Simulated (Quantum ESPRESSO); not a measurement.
# MgZn7O8 (Zn on 88 % of the Mg sites, one arrangement): which shell does photoemission see at 21.2 and 60 eV? (LDA)

The valence band of MgZn7O8 (Zn on 88 % of the Mg sites, one arrangement) mixes several shells. Work out by hand which one leads the spectrum's area at each photon energy.

Filled states come from the projected DOS of Quantum ESPRESSO 7.5 (LDA, plane waves); cross sections σ and asymmetry parameters β are those of free atoms in a Dirac–Hartree–Slater calculation. A shell's area is states × σ × angular factor, which is 1 − β·P₂(cos θ)/2 for unpolarised light, with θ = 45° from the beam and P₂ = 0.250.

**At 21.2 eV** (states counted from 11.2 eV below the zero; other shells add 0.45 to the products' sum of 125):

| shell | filled states a cell | cross section (Mb an electron) | β | angular factor | product | share by hand (%) | share in the simulated spectrum (%) |
| --- | --- | --- | --- | --- | --- | --- | --- |
| Zn 3d | 69.52 | 0.394 | 0.01 | 1.00 | 27.4 | 22 | 22 |
| O 2p | 39.65 | 2.73 | 0.81 | 0.90 | 97 | 78 | 78 |

**At 60 eV** (states counted from 20.0 eV below the zero; other shells add 4.2 to the products' sum of 96.8):

```
shell  filled states a cell  cross section (Mb an electron)     β  angular factor  product  share by hand (%)  share in the simulated spectrum (%)
Zn 3d                 69.87                           0.934  0.19            0.98     63.7                 66                                   66
 O 2p                 39.66                            0.89  1.45            0.82     28.9                 30                                   30
```

O 2p leads at 21.2 eV and Zn 3d at 60 eV. Between the two energies σ of O 2p changes by a factor 0.33 and that of Zn 3d by 2.4, so their ratio moves 7.3-fold in favour of the second. The simulated spectrum uses the same rule on the energy-resolved DOS, so the two share columns agree within a few points.

Only crystals where the two columns agree within 4 points and the lead is clear are worked in this form. Free-atom cross sections ignore the solid's final states, no escape depth or background enters, and the count of states a shell hangs on the projection.

Measured cost of this study's runs, whether or not they are used above (LDA, MgZn7O8, 16 atoms, k-mesh 6×6×6, cutoff 544.2 eV), all on 8 MPI ranks of Arm Neoverse V2, shared host:

| program | run | wall time |
| --- | --- | --- |
| Quantum ESPRESSO's pw.x | relaxation of atoms | 88 s |
| Quantum ESPRESSO's pw.x | SCF | 32 s |
| Quantum ESPRESSO's projwfc.x | projections | 2.3 s |

Each time is that of one step. Some steps read the files of earlier runs, which need not all be listed here.

[Logs are printed without paths, hosts, clocks, repeated set-up lines and the standing remarks that a program may print on its own settings, such as how far it seeks lower states.]
